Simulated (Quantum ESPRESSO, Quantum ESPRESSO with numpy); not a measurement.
# Calculated records

```xyz
2
Lattice="0.000 3.374 3.374 3.374 0.000 3.374 3.374 3.374 0.000" Properties=species:S:1:pos:R:3 pbc="T T T" subject="LuSb (invented, zincblende type): polar coupling, polarons and model mobilities" method="DFT PBEsol, scalar-relativistic, plane waves, PseudoDojo stringent norm-conserving pseudopotentials" program="Quantum ESPRESSO 7.5 and Quantum ESPRESSO with numpy post-processing" settings_of_one_run="cutoff 100 Ry, 6×6×6 k-mesh, fixed occupations, acoustic sum rule “simple”, q direction (1, 0, 0)" notes="The structure was built from a prototype and need not be the compound’s stable phase. The continuum model cannot tell whether a carrier traps itself on a few atoms, as holes do in many halides and oxides. Two models stand side by side: the polaron model dresses the carrier and counts polar modes alone, while the relaxation-time model keeps the bare mass and adds acoustic and impurity scattering, so their mobilities need not agree. Hellwarth’s formula also reads low where kT is well under the phonon energy, by about 3kT/2ħω. These are closed-form models on parabolic, isotropic bands, good for trends. They leave out intervalley, optical deformation and piezoelectric scattering, so where polar coupling is weak the mobilities can be several times too high, for holes up to ten times. Semilocal functionals usually give gaps that are too small, and light masses that are too light along with them. Spin–orbit coupling is left out, which can shift and split bands of the heavier elements. The structure was built on a prototype and is not known to exist; its stability against other structures was not tested." electron_polaron="α = 0.891, binding 19.3 meV, Hellwarth mobility (polar modes) 31.3 cm²/Vs at 300 K" hole_polaron="α = 1.37, binding 29.8 meV, Hellwarth mobility (polar modes) 8.48 cm²/Vs at 300 K" electron_mobility_model_300_k_1e17_cm_minus3="33.5 cm²/Vs" froehlich_estimate_of_the_gap_shift="-48.2 meV, zero-point, weak-coupling estimate"
Lu    0.000    0.000    0.000
Sb    1.687    1.687    1.687
```

Wall times in the study that this comes from, which may hold more runs than are used here (PBEsol, LuSb, 2 atoms, cutoff 100 Ry), on shared hosts:

| program | run | k-mesh | dense mesh | hardware | runs | wall time |
| --- | --- | --- | --- | --- | --- | --- |
| Quantum ESPRESSO's pw.x | SCF | 4×4×4 | – | 4 MPI ranks of Arm Neoverse V1 | 1 | 19 s |
| Quantum ESPRESSO's pw.x | cell relaxation | 6×6×6 | – | 4 MPI ranks of Arm Neoverse V1 | 1 | 6 min |
| Quantum ESPRESSO's pw.x | SCF | 6×6×6 | – | 4 MPI ranks of Arm Neoverse V1 | 5 | 21 to 46 s each |
| Quantum ESPRESSO's pw.x | states at fixed density | 18×18×18 | 18×18×18 | 4 MPI ranks of Arm Neoverse V1 | 1 | 2 min |
| Quantum ESPRESSO's pw.x | bands at fixed density | – | – | 4 MPI ranks of Arm Neoverse V1 | 8 | 4.3 to 60 s each |
| Quantum ESPRESSO's pw.x | relaxation of atoms | 6×6×6 | – | 4 MPI ranks of Arm Neoverse V1 | 2 | 3.4 to 3.6 min each |
| Quantum ESPRESSO's ph.x | phonons by linear response | 6×6×6 | – | 4 MPI ranks of Arm Neoverse V1 | 1 | 16 min |
| Quantum ESPRESSO's dynmat.x | zone-centre modes, IR and Raman | 6×6×6 | – | 1 thread of Arm Neoverse V1 | 2 | 0.45 to 0.46 s each |

Each time is that of one step. Some steps read the files of earlier runs, which need not all be listed here.

[Launcher and loader lines and one remark on files are left out of these logs.]

[Logs are printed without paths, hosts, clocks, repeated set-up lines and the standing remarks that a program may print on its own settings, such as how far it seeks lower states.]

[Hosts, paths, dates, database ids (printed as entryN), source tags and the programs' standing remarks are cut or masked in the printed files.]
